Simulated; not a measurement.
Records of electronic-structure calculations.

**NaGeCl3 (model cell, started as cubic perovskite with Ge in the octahedra): phonons and vibrational spectra**

Symmetry: Pm-3m, No. 221, cubic system. Conventional cell: a = 5.127 Å, b = 5.127 Å, c = 5.127 Å, α = 90.00°, β = 90.00°, γ = 90.00°. Na has 12 Cl at 3.63 Å nearest. Ge has 6 Cl at 2.56 Å nearest. Cl has 2 Ge at 2.56 Å nearest. Farther neighbours and most contacts between anions are not listed.

| Quantity | Value |
| --- | --- |
| method | DFT PBEsol, scalar-relativistic, plane waves, PAW; PAW set soft_1 |
| program | unnamed code |
| settings of one run | cutoff 420 eV, 12×12×12 k-mesh, 2×2×2 q-mesh, fixed occupations, PAW set soft 1 |
| cost | 7 runs, 8.7 min in all on 8 threads of Arm Neoverse V1, shared host (the runs of this entry) |
| notes | The structure was built from a prototype and need not be the compound’s stable phase. The program’s warnings: vibrations at or below zero. The PAW files were made for PBE and serve the other functionals too. The starting cell was built on a prototype and not taken from a measurement, so the phase need not exist. With the macroscopic field of the longitudinal modes the top of the zone-centre spectrum lies at 243 cm⁻¹, against 103 cm⁻¹ without it. With the field response the log warns that the k mesh is coarse for the force constants too, so the frequencies may not be converged. These are harmonic frequencies at zero temperature: anharmonic shifts, linewidths and thermal expansion are left out. |
| space group after relaxation (within 0.01 Å) | Pm-3m |
| volume per atom | 27.0 Å³ |
| gap on the k-mesh | 0.348 eV |
| highest optical mode at the zone centre (no LO-TO term) | 103 cm⁻¹ |
| top of the zone-centre spectrum with the field | 243 cm⁻¹ |
| lowest optical zone-centre mode | -89.5 cm⁻¹ |
| mean high-frequency dielectric constant | 7.53 |
| largest Born charge (third of the trace) | 5.05 e |
| lowest mode on the q mesh (acoustic modes at Γ apart) | -89.5 cm⁻¹ |
| highest frequency on the path or at a solved wavevector | 269 cm⁻¹ |
| imaginary modes on the 2×2×2 q mesh | yes |

Modes are clearly imaginary (beyond 10i cm⁻¹) at 4 of the 4 irreducible wavevectors, most at Γ (89.5i cm⁻¹), so this structure is not a minimum of the energy. Without the field, the optical modes at Γ span -89 to 103 cm⁻¹ (negative means imaginary).

[Hosts, paths, dates, database ids (printed as entryN), source tags and the programs' standing remarks are cut or masked in the printed files.]
